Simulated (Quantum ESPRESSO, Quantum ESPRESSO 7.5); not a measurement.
**1T-SnS2, 1 layer: k-mesh convergence**

Aim: how far one choice must go before the vacuum level and the energy of 1T-SnS2, 1 layer stand still, and what it costs.

Main program and level: Quantum ESPRESSO 7.5; plane-wave DFT, PBE, PseudoDojo norm-conserving pseudopotentials.

## (1) The structure

The cell holds 3 atoms: 2 S and 1 Sn. Its edges and angles: a = 3.700 Å, b = 3.700 Å, c = 18.815 Å, α = 90.0°, β = 90.0°, γ = 120.0°. It derives from SnS2. Vacuum lies along c.

## (2) Ground state: 20×20×1 points

The first run is the reference of the series.

Contents of c0.in:

```
&control
  prefix = 'c0'
  outdir = './out'
  pseudo_dir = './pseudo'
  calculation = 'scf'
  tprnfor = .true.
/
&system
  ibrav = 0
  nat = 3
  ntyp = 2
  ecutwfc = 64
  ecutrho = 256
  occupations = 'smearing'
  smearing = 'fd'
  degauss = 0.004
  assume_isolated = 'esm'
  esm_bc = 'bc1'
/
&electrons
  conv_thr = 1e-07
  mixing_beta = 0.4
  electron_maxstep = 120
  mixing_mode = 'local-TF'
/
ATOMIC_SPECIES
  S   32.0600  S.dojo-sr-pbe-0.4.1-standard.upf
  Sn  118.7100  Sn.dojo-sr-pbe-0.4.1-standard.upf
CELL_PARAMETERS angstrom
  3.70000000000000 0.00000000000000 0.00000000000000
  -1.85000000000000 3.20429399400242 0.00000000000000
  0.00000000000000 0.00000000000000 18.81516684265295
ATOMIC_POSITIONS crystal
  S   0.666666666667 0.333333333333 -0.048236799010
  Sn  0.000000000000 0.000000000000 0.000000000000
  S   0.333333333333 0.666666666667 0.048236799010
K_POINTS automatic
  20 20 1 0 0 0
```

The run is started by

```
> OMP_NUM_THREADS=1 mpirun -n 4 pw.x -nk 4 -in c0.in > c0.out
```

What it wrote:

```text
Program PWSCF v.7.5 starts
[citation notice left out]

     Parallel version (MPI & OpenMP), running on       4 processor cores
     Number of MPI processes:                 4
     Threads/MPI process:                     1

     MPI processes distributed on     1 nodes
[...]
Current dimensions of program PWSCF are:
     Max number of different atomic species (ntypx) = 10
     Max number of k-points (npk) =  40000
     Max angular momentum in pseudopotentials (lmaxx) =  4
     Message from routine setup:
     using ibrav=0 with symmetry is DISCOURAGED, use correct ibrav instead

     K-points division:     npool     =       4
     Subspace diagonalization in iterative solution of the eigenvalue problem:
     a serial algorithm will be used

     G-vector sticks info
     --------------------
     sticks:   dense  smooth     PW     G-vecs:    dense   smooth      PW
     Sum         859     859    253               104047   104047   16165

     Using Slab Decomposition

     bravais-lattice index     =            0
     lattice parameter (alat)  =       6.9920  a.u.
     unit-cell volume          =    1505.3544 (a.u.)^3
     number of atoms/cell      =            3
     number of atomic types    =            2
     number of electrons       =        26.00
     number of Kohn-Sham states=           17
     kinetic-energy cutoff     =      64.0000  Ry
     charge density cutoff     =     256.0000  Ry
     scf convergence threshold =      1.0E-07
     mixing beta               =       0.4000
     number of iterations used =            8  local-TF  mixing
     Exchange-correlation= PBE
                           (   1   4   3   4   0   0   0)

     Effective Screening Medium Method
     =================================
     Boundary Conditions: Vacuum-Slab-Vacuum
     total charge in unit cell        =   0.0000
     grid points for fit at edges     =        4

     celldm(1)=   6.991987  celldm(2)=   0.000000  celldm(3)=   0.000000
     celldm(4)=   0.000000  celldm(5)=   0.000000  celldm(6)=   0.000000

     crystal axes: (cart. coord. in units of alat)
               a(1) = (   1.000000   0.000000   0.000000 )
               a(2) = (  -0.500000   0.866025   0.000000 )
               a(3) = (   0.000000   0.000000   5.085180 )

     reciprocal axes: (cart. coord. in units 2 pi/alat)
               b(1) = (  1.000000  0.577350 -0.000000 )
               b(2) = (  0.000000  1.154701  0.000000 )
               b(3) = (  0.000000 -0.000000  0.196650 )

     PseudoPot. # 1 for S  read from file:
     ./pseudo/S.dojo-sr-pbe-0.4.1-standard.upf
     Pseudo is Norm-conserving + core correction, Zval =  6.0
     Generated using ONCVPSP code by D. R. Hamann
     Using radial grid of 1146 points,  6 beta functions with:
                l(1) =   0
                l(2) =   0
                l(3) =   1
                l(4) =   1
                l(5) =   2
                l(6) =   2

     PseudoPot. # 2 for Sn read from file:
     ./pseudo/Sn.dojo-sr-pbe-0.4.1-standard.upf
     Pseudo is Norm-conserving + core correction, Zval = 14.0
     Generated using ONCVPSP code by D. R. Hamann
     Using radial grid of 1628 points,  6 beta functions with:
                l(1) =   0
                l(2) =   0
                l(3) =   1
                l(4) =   1
                l(5) =   2
                l(6) =   2

     atomic species   valence    mass     pseudopotential
     S                 6.00    32.06000     S ( 1.00)
     Sn               14.00   118.71000     Sn( 1.00)

     12 Sym. Ops., with inversion, found

   Cartesian axes

     site n.     atom                  positions (alat units)
         1        S      tau(   1) = (   0.5000000   0.2886751  -0.2452928  )
         2        Sn     tau(   2) = (   0.0000000   0.0000000   0.0000000  )
         3        S      tau(   3) = (  -0.0000000   0.5773503   0.2452928  )

     number of k points=    44  Fermi-Dirac smearing, width (Ry)=  0.0040
                       cart. coord. in units 2pi/alat
        k(    1) = (   0.0000000   0.0000000   0.0000000), wk =   0.0050000
        k(    2) = (   0.0000000   0.0577350   0.0000000), wk =   0.0300000
        k(    3) = (   0.0000000   0.1154701   0.0000000), wk =   0.0300000
        k(    4) = (   0.0000000   0.1732051   0.0000000), wk =   0.0300000
        k(    5) = (   0.0000000   0.2309401   0.0000000), wk =   0.0300000
        k(    6) = (   0.0000000   0.2886751   0.0000000), wk =   0.0300000
        k(    7) = (   0.0000000   0.3464102   0.0000000), wk =   0.0300000
        k(    8) = (   0.0000000   0.4041452   0.0000000), wk =   0.0300000
        k(    9) = (   0.0000000   0.4618802   0.0000000), wk =   0.0300000
        k(   10) = (   0.0000000   0.5196152   0.0000000), wk =   0.0300000
[...]
k(   44) = (   0.3000000   0.5773503   0.0000000), wk =   0.0300000

     Dense  grid:   104047 G-vectors     FFT dimensions: (  36,  36, 192)

     Estimated max dynamical RAM per process >     162.10 MB

     Estimated total dynamical RAM >     572.18 MB

     Initial potential from superposition of free atoms

     starting charge      25.9984, renormalised to      26.0000

     negative rho (up, down):  6.594E-06 0.000E+00
     Starting wfcs are   17 randomized atomic wfcs

     total cpu time spent up to now is        1.7 secs

     per-process dynamical memory:   104.6 Mb

     Self-consistent Calculation

     iteration #  1     ecut=    64.00 Ry     beta= 0.40
     Davidson diagonalization with overlap
     ethr =  1.00E-02,  avg # of iterations =  9.0

     Threshold (ethr) on eigenvalues was too large:
     Diagonalizing with lowered threshold

     Davidson diagonalization with overlap
     ethr =  8.18E-04,  avg # of iterations =  6.6

     total cpu time spent up to now is       13.1 secs

     total energy              =    -201.54547993 Ry
     estimated scf accuracy    <       0.19287878 Ry

     iteration #  2     ecut=    64.00 Ry     beta= 0.40
[...]
negative rho (up, down):  3.486E-05 0.000E+00

[...]
total energy              =    -201.50408349 Ry
     estimated scf accuracy    <       0.09658365 Ry

     iteration #  3     ecut=    64.00 Ry     beta= 0.40
[...]
negative rho (up, down):  2.877E-05 0.000E+00

[...]
total energy              =    -201.57034912 Ry
     estimated scf accuracy    <       0.01739246 Ry

     iteration #  4     ecut=    64.00 Ry     beta= 0.40
[...]
c_bands:  1 eigenvalues not converged
[...]
total energy              =    -201.57000359 Ry
     estimated scf accuracy    <       0.01541369 Ry

     iteration #  7     ecut=    64.00 Ry     beta= 0.40
[...]
total energy              =    -201.57084027 Ry
     estimated scf accuracy    <       0.00328185 Ry

     iteration #  8     ecut=    64.00 Ry     beta= 0.40
[...]
c_bands:  1 eigenvalues not converged
     c_bands:  1 eigenvalues not converged
     c_bands:  1 eigenvalues not converged
     c_bands:  1 eigenvalues not converged
     c_bands:  1 eigenvalues not converged
     c_bands:  2 eigenvalues not converged
[...]
total energy              =    -201.57225299 Ry
     estimated scf accuracy    <       0.00121860 Ry

     iteration #  9     ecut=    64.00 Ry     beta= 0.40
[...]
c_bands:  1 eigenvalues not converged
[...]
total energy              =    -201.57243239 Ry
     estimated scf accuracy    <       0.00110212 Ry

     iteration # 10     ecut=    64.00 Ry     beta= 0.40
[...]
c_bands:  1 eigenvalues not converged
[...]
total energy              =    -201.57254986 Ry
     estimated scf accuracy    <       0.00087444 Ry

     iteration # 11     ecut=    64.00 Ry     beta= 0.40
[...]
total energy              =    -201.57225709 Ry
     estimated scf accuracy    <       0.00091371 Ry

     iteration # 12     ecut=    64.00 Ry     beta= 0.40
[...]
c_bands:  1 eigenvalues not converged
     c_bands:  1 eigenvalues not converged
[...]
total energy              =    -201.57211404 Ry
     estimated scf accuracy    <       0.00032108 Ry

     iteration # 13     ecut=    64.00 Ry     beta= 0.40
[...]
c_bands:  1 eigenvalues not converged
     c_bands:  1 eigenvalues not converged
     c_bands:  1 eigenvalues not converged
     c_bands:  1 eigenvalues not converged
     c_bands:  1 eigenvalues not converged
     c_bands:  1 eigenvalues not converged
[...]
total energy              =    -201.57262104 Ry
     estimated scf accuracy    <       0.00187017 Ry

     iteration # 14     ecut=    64.00 Ry     beta= 0.40
[...]
negative rho (up, down):  1.260E-04 0.000E+00

[...]
total energy              =    -201.57343198 Ry
     estimated scf accuracy    <       0.00129022 Ry

[...]
iteration # 18     ecut=    64.00 Ry     beta= 0.40
[...]
c_bands:  2 eigenvalues not converged
     c_bands:  2 eigenvalues not converged
[...]
negative rho (up, down):  9.682E-04 0.000E+00

[...]
total energy              =    -201.57194548 Ry
     estimated scf accuracy    <       0.00103976 Ry

     iteration # 19     ecut=    64.00 Ry     beta= 0.40
[...]
c_bands:  2 eigenvalues not converged
     c_bands:  2 eigenvalues not converged
[...]
negative rho (up, down):  3.875E-04 0.000E+00

[...]
total energy              =    -201.57217497 Ry
     estimated scf accuracy    <       0.00009415 Ry

     iteration # 20     ecut=    64.00 Ry     beta= 0.40
[...]
c_bands:  1 eigenvalues not converged
     c_bands:  2 eigenvalues not converged
[...]
negative rho (up, down):  3.284E-04 0.000E+00

[...]
total energy              =    -201.57215498 Ry
     estimated scf accuracy    <       0.00022584 Ry

     iteration # 21     ecut=    64.00 Ry     beta= 0.40
[...]
negative rho (up, down):  4.087E-04 0.000E+00

[...]
total energy              =    -201.57206054 Ry
     estimated scf accuracy    <       0.00016367 Ry

     iteration # 22     ecut=    64.00 Ry     beta= 0.40
[...]
negative rho (up, down):  1.891E-04 0.000E+00

[...]
total energy              =    -201.57210803 Ry
     estimated scf accuracy    <       0.00000242 Ry

     iteration # 23     ecut=    64.00 Ry     beta= 0.40
[...]
c_bands:  1 eigenvalues not converged
[...]
negative rho (up, down):  4.000E-05 0.000E+00

[...]
total energy              =    -201.57212584 Ry
     estimated scf accuracy    <       0.00000263 Ry

     iteration # 24     ecut=    64.00 Ry     beta= 0.40
[...]
c_bands:  1 eigenvalues not converged
[...]
negative rho (up, down):  2.312E-05 0.000E+00

[...]
total energy              =    -201.57212570 Ry
     estimated scf accuracy    <       0.00000118 Ry

     iteration # 25     ecut=    64.00 Ry     beta= 0.40
[...]
End of self-consistent calculation

          k = 0.0000 0.0000 0.0000 ( 12973 PWs)   bands (ev):

   -27.6604 -27.6604 -27.5481 -27.4030 -27.4030 -22.1792 -17.8037  -9.4719
    -8.5960  -8.5960  -8.2809  -8.2809  -7.2728  -4.2881  -2.3869  -1.3356
    -1.3356

          k = 0.0000 0.0577 0.0000 ( 12983 PWs)   bands (ev):

   -27.6636 -27.6580 -27.5445 -27.4042 -27.4028 -22.1508 -17.7853  -9.6007
    -9.0099  -8.9417  -8.1852  -7.9539  -7.0387  -4.0988  -2.3574  -1.4146
    -1.2807

          k = 0.0000 0.1155 0.0000 ( 12951 PWs)   bands (ev):

   -27.6731 -27.6508 -27.5338 -27.4073 -27.4023 -22.0653 -17.7337 -10.2027
    -9.4042  -9.3385  -8.2325  -7.5490  -6.6383  -3.6631  -2.2698  -1.5130
    -1.1126

          k = 0.0000 0.1732 0.0000 ( 12969 PWs)   bands (ev):

   -27.6887 -27.6399 -27.5171 -27.4121 -27.4011 -21.9221 -17.6603 -11.0537
    -9.8546  -9.5505  -8.2975  -7.1978  -6.3365  -3.2971  -2.1850  -1.2885
    -0.8217

          k = 0.0000 0.2309 0.0000 ( 12977 PWs)   bands (ev):

   -27.7091 -27.6265 -27.4964 -27.4173 -27.3992 -21.7211 -17.5864 -11.9007
   -10.2722  -9.8129  -8.3037  -6.9191  -6.2050  -3.1701  -2.1262  -0.6457
    -0.4019

          k = 0.0000 0.2887 0.0000 ( 13003 PWs)   bands (ev):

   -27.7322 -27.6124 -27.4751 -27.4212 -27.3962 -21.4629 -17.5456 -12.6581
   -10.6441 -10.1246  -8.2464  -6.7150  -6.2488  -3.1835  -1.9858   0.0639
     0.1410

[...]
the Fermi energy is    -5.0323 ev

!    total energy              =    -201.57212815 Ry
     estimated scf accuracy    <       0.00000008 Ry
     smearing contrib. (-TS)   =      -0.00000000 Ry
     internal energy E=F+TS    =    -201.57212815 Ry

     The total energy is F=E-TS. E is the sum of the following terms:
     one-electron contribution =     315.24704387 Ry
     hartree contribution      =    -155.64166667 Ry
     xc contribution           =     -57.44524434 Ry
     ewald contribution        =    -303.73226102 Ry

     convergence has been achieved in  25 iterations

     Forces acting on atoms (cartesian axes, Ry/au):

     atom    1 type  1   force =     0.00000000    0.00000000   -0.24361573
     atom    2 type  2   force =     0.00000000   -0.00000000    0.00000000
     atom    3 type  1   force =    -0.00000000   -0.00000000    0.24361573

     Total force =     0.344525     Total SCF correction =     0.000719

[...]
=------------------------------------------------------------------------------=
   JOB DONE.
=------------------------------------------------------------------------------=
[...]
```

The job ended after 2.5 min (4 MPI ranks of Arm Neoverse V1, shared host; peak memory 0.65 GiB).

This step gave:

* free energy: -2742.5285 eV
* Fermi energy: -5.032 eV
* valence top, on the run's zero: -5.948 eV
* conduction bottom, on the run's zero: -4.288 eV
* gap by band count: 1.660 eV
* vacuum line at the lower end of the cell, over the valence top: 5.948 eV
* vacuum line at the upper end of the cell, over the valence top: 5.948 eV

Electrostatic potential energy of an electron; zero at the highest filled level of the SCF mesh. Table of potential energy, planar mean by z:

z (Å), potential energy, planar mean (eV) and a bar from the least value:
```
       -9        5.9 ##############################
       -8        5.9 ##############################
       -7        5.9 ##############################
       -6        5.9 ##############################
       -5        5.9 ##############################
       -4        5.9 ##############################
       -3        5.9 ##############################
       -2        4.4 ############################
       -1      -11.4 #####
        0      -14.9 
        1      -11.4 #####
        2        4.4 ############################
        3        5.9 ##############################
        4        5.9 ##############################
        5        5.9 ##############################
        6        5.9 ##############################
        7        5.9 ##############################
        8        5.9 ##############################
        9        5.9 ##############################
```

The program's own clock; routines nest. Time by routine:

| routine | wall time (s) | calls |
| --- | --- | --- |
| PWSCF | 150.8 | 1 |
| electrons | 148.5 | 1 |
| c_bands | 119.3 | 26 |
| cegterg | 93.84 | 286 |
| h_psi | 80 | 2224 |
| fftw | 72.87 | 35290 |
| vloc_psi | 68.37 | 2224 |
| mix_rho | 14.01 | 26 |
| sum_band | 12.78 | 26 |
| ffts | 8.24 | 2482 |
| add_vuspsi | 5.91 | 2224 |
| calbec | 5.68 | 2268 |
| h_psi:calbec | 5.45 | 2224 |
| init_us_2 | 2.25 | 594 |

The vacuum levels are read from the outermost 0.7 Å of the cell on either side.

The run needed 25 iterations to bring the estimated error under 1e-07 Ry; the largest force on any atom, held or free, is 6.26 eV/Å, so this geometry is far from relaxed and its levels are not those of the real material.

Inside the slab this potential holds the local part of the pseudopotentials, which can be repulsive at the nuclei; only its value in the vacuum has a meaning of its own.

## (3) Self-consistent run: 15×15×1 points

c1.in, as its differences from the input of step 2:

```diff
@@ -1,3 +1,3 @@
 &control
-  prefix = 'c0'
+  prefix = 'c1'
   outdir = './out'
@@ -37,2 +37,2 @@
 K_POINTS automatic
-  20 20 1 0 0 0
+  15 15 1 0 0 0
```

The run is started by

```
> OMP_NUM_THREADS=1 mpirun -n 4 pw.x -nk 4 -in c1.in > c1.out
```

What it wrote:

```text
[banner, memory and clock lines left out]
Program PWSCF v.7.5 starts
[...]
Message from routine setup:
[...]
number of electrons       =        26.00
     number of Kohn-Sham states=           17
     kinetic-energy cutoff     =      64.0000  Ry
     charge density cutoff     =     256.0000  Ry
[...]
number of k points=    27  Fermi-Dirac smearing, width (Ry)=  0.0040
[...]
Dense  grid:   104047 G-vectors     FFT dimensions: (  36,  36, 192)
[...]
negative rho (up, down):  6.594E-06 0.000E+00
     Starting wfcs are   17 randomized atomic wfcs
[...]
estimated scf accuracy    <       0.19146973 Ry
[...]
negative rho (up, down):  3.507E-05 0.000E+00
[...]
estimated scf accuracy    <       0.09617674 Ry
[...]
negative rho (up, down):  2.576E-05 0.000E+00
[...]
estimated scf accuracy    <       0.01627787 Ry
[...]
negative rho (up, down):  2.409E-05 0.000E+00
[...]
estimated scf accuracy    <       0.01738798 Ry
[...]
negative rho (up, down):  1.310E-05 0.000E+00
[...]
estimated scf accuracy    <       0.02269829 Ry
[...]
estimated scf accuracy    <       0.00133113 Ry
[...]
estimated scf accuracy    <       0.00074093 Ry
[...]
estimated scf accuracy    <       0.00103495 Ry
[...]
negative rho (up, down):  1.417E-04 0.000E+00
[...]
estimated scf accuracy    <       0.00133631 Ry
[...]
negative rho (up, down):  5.519E-04 0.000E+00
[...]
estimated scf accuracy    <       0.00017055 Ry
[...]
negative rho (up, down):  2.627E-04 0.000E+00
[...]
estimated scf accuracy    <       0.00007084 Ry
[...]
estimated scf accuracy    <       0.00024457 Ry
[...]
negative rho (up, down):  1.422E-08 0.000E+00
[...]
estimated scf accuracy    <       0.00000970 Ry
[...]
estimated scf accuracy    <       0.00001060 Ry
[...]
negative rho (up, down):  7.330E-06 0.000E+00
[...]
estimated scf accuracy    <       0.00000296 Ry
[...]
estimated scf accuracy    <       0.00000074 Ry
[...]
the Fermi energy is    -5.0440 ev
!    total energy              =    -201.57212914 Ry
     estimated scf accuracy    <       0.00000003 Ry
     smearing contrib. (-TS)   =      -0.00000000 Ry
     internal energy E=F+TS    =    -201.57212914 Ry
[...]
one-electron contribution =     315.25622461 Ry
     hartree contribution      =    -155.65107655 Ry
     xc contribution           =     -57.44501618 Ry
     ewald contribution        =    -303.73226102 Ry
     convergence has been achieved in  17 iterations
[...]
Total force =     0.345417     Total SCF correction =     0.000409
[...]
```

Run time: 77 s. Hardware: 4 MPI ranks; peak memory 0.57 GiB.

Read from the output:

| Quantity | Value |
| --- | --- |
| Fermi energy | -5.044 eV |
| valence top, on the run's zero | -5.959 eV |
| gap by band count | 1.671 eV |
| vacuum line at the lower end of the cell, over the valence top | 5.959 eV |
| vacuum line at the upper end of the cell, over the valence top | 5.959 eV |

The program's own clock; routines nest. Time by routine:

| routine | wall time (s) | calls |
| --- | --- | --- |
| PWSCF | 76.21 | 1 |
| electrons | 74.47 | 1 |
| c_bands | 57.79 | 18 |
| cegterg | 47.12 | 126 |
| h_psi | 40.02 | 1055 |
| fftw | 35.91 | 17266 |
| vloc_psi | 34.21 | 1055 |
| mix_rho | 9.24 | 18 |
| sum_band | 5.78 | 18 |
| ffts | 5.45 | 1634 |
| add_vuspsi | 2.95 | 1055 |
| calbec | 2.87 | 1083 |
| h_psi:calbec | 2.72 | 1055 |
| v_of_rho | 1.47 | 18 |

Counted from each run's own zero (the valence top), the vacuum level differs from the first run's by +10 meV.

(Part 1 of 2 ends here.)

[Logs are printed without paths, hosts, clocks, repeated set-up lines and the standing remarks that a program may print on its own settings, such as how far it seeks lower states.]

[Hosts, paths, dates, database ids (printed as entryN), source tags and the programs' standing remarks are cut or masked in the printed files.]

[Maps of the electrostatic potential energy from the unnamed code leave out the sawtooth potential of an applied field or a dipole correction, so their vacuum need not be flat; planar profiles and work functions include it.]
